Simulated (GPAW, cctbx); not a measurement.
## MnO2: what bonding does to one electron reflection, worked out

MnO2, P-3m1 (no. 164), a = 2.8940 Å, b = 2.8940 Å, c = 5.3128 Å, α = 90.00°, β = 90.00°, γ = 120.00°.

| atom | mult. | x | y | z |
| --- | --- | --- | --- | --- |
| Mn1 | 1 | 0 | 0 | 0 |
| O1 | 2 | 1/3 | 2/3 | 0.1808 |

The structure was built from the CdI2 structure type, with a starting volume within about 10 % of a database entry's, and then relaxed; it need not be the stable form.

A DFT run (GPAW, PBE, 550 eV, 7×7×4 k-points (along the axes of the calculation cell), Fermi–Dirac width 0.05 eV, spin-polarised) gives the static X-ray structure factor of 002 as 11.652 e for the conventional cell; superposed free atoms give 11.883 e. **Problem.** Find the Fourier component V of the crystal potential and the two-beam extinction distance at 200 kV in both cases, then the holographic phase shift per nanometre.

## 1. Geometry

The cell volume is Ω = 38.53 Å³ and d(002) = 2.6564 Å, so g = 1/d = 0.3764 Å⁻¹.

## 2. The nuclei

Electrons feel nuclei as well as electrons, so the nuclear charges are summed with the same phases.

Phase sums Σ exp(2πi h·x), turned so that the total is real and positive: Mn +1.000, O -1.290. Then F_Z = 25 × (+1.000) + 8 × (-1.290) = 14.68 e. The electron term has the same sign for this reflection.

## 3. Mott–Bethe

Poisson's equation, term by term, gives V = (e/4πε₀)(F_Z − F)/(πΩg²), with e/4πε₀ = 14.3996 V Å.

The prefactor is 14.3996 × 2.6564²/(π × 38.53) = 0.83936 V per electron. Free atoms: (14.68 − 11.883) × 0.83936 = 2.345 V. Crystal: (14.68 − 11.652) × 0.83936 = 2.539 V. F changes by -1.94 % and V by +8.3 %: the same 0.23 e is measured against F_Z − F = 2.8 e in place of F = 11.9 e.

## 4. Extinction distance

In the two-beam case ξ = 1/(λU) with U = 2γm₀eV/h², that is ξ = 150.41 V Å²/(γλV).

At 200 kV, λ = 0.02508 Å and γ = 1.3914. Free atoms: ξ = 1838 Å. Crystal: ξ = 1697 Å. The thickness fringes go as sin²(πt/ξ), so the two patterns slip by a quarter of a period when t|1/ξ₁ − 1/ξ₀| = 1/4, at t ≈ 556 nm. Thermal motion, absorption and many-beam coupling, left out here, change a real pattern.

## 5. Phase shift

A slab run (normal [001], unrelaxed) gives a mean inner potential of 13.17 V; free atoms give 14.06 V. The phase shift is φ = C_E V₀ t, with C_E = (2π/λE)(E + m₀c²)/(E + 2m₀c²).

C_E = 7.288 × 10⁻³ rad/(V nm). The shift is 0.0960 rad/nm in the crystal and 0.1025 rad/nm for free atoms. A sample 50 nm thick gives φ = 4.80 rad; read with the free-atom value it would seem 46.8 nm thick.

## 6. Answer

V(002) is 2.54 V against 2.35 V, and ξ is 1697 against 1838 Å. The phase shift is 0.096 rad/nm, and free atoms would misjudge a thickness by -6 %. Limits: static atoms, two beams; a ferromagnetic start is the only order tried, and the real ground state may be antiferromagnetic or insulating; no Hubbard U on Mn.

Measured cost of this study's runs, whether or not they are used above (MnO2), on shared hosts:

| program | run | level | atoms | k-mesh | cutoff | hardware | wall time |
| --- | --- | --- | --- | --- | --- | --- | --- |
| GPAW | relaxation | PBE, spin-polarised | 3 | 6×6×3 | 900 eV | 4 MPI ranks of Arm Neoverse V2 | 95 s |
| GPAW | SCF and density | PBE, spin-polarised | 3 | 7×7×4 | 550 eV | 4 MPI ranks of Arm Neoverse V2 | 8.7 s |
| cctbx | structure factors | – | – | – | – | 1 thread of Arm Neoverse V2 | 0.22 s |
| GPAW | slab of the crystal | PBE, spin-polarised | – | 6×4×1 | 550 eV | 4 MPI ranks of Arm Neoverse V2 | 1.7 min |

Each time is that of one step. Some steps read the files of earlier runs, which need not all be listed here.
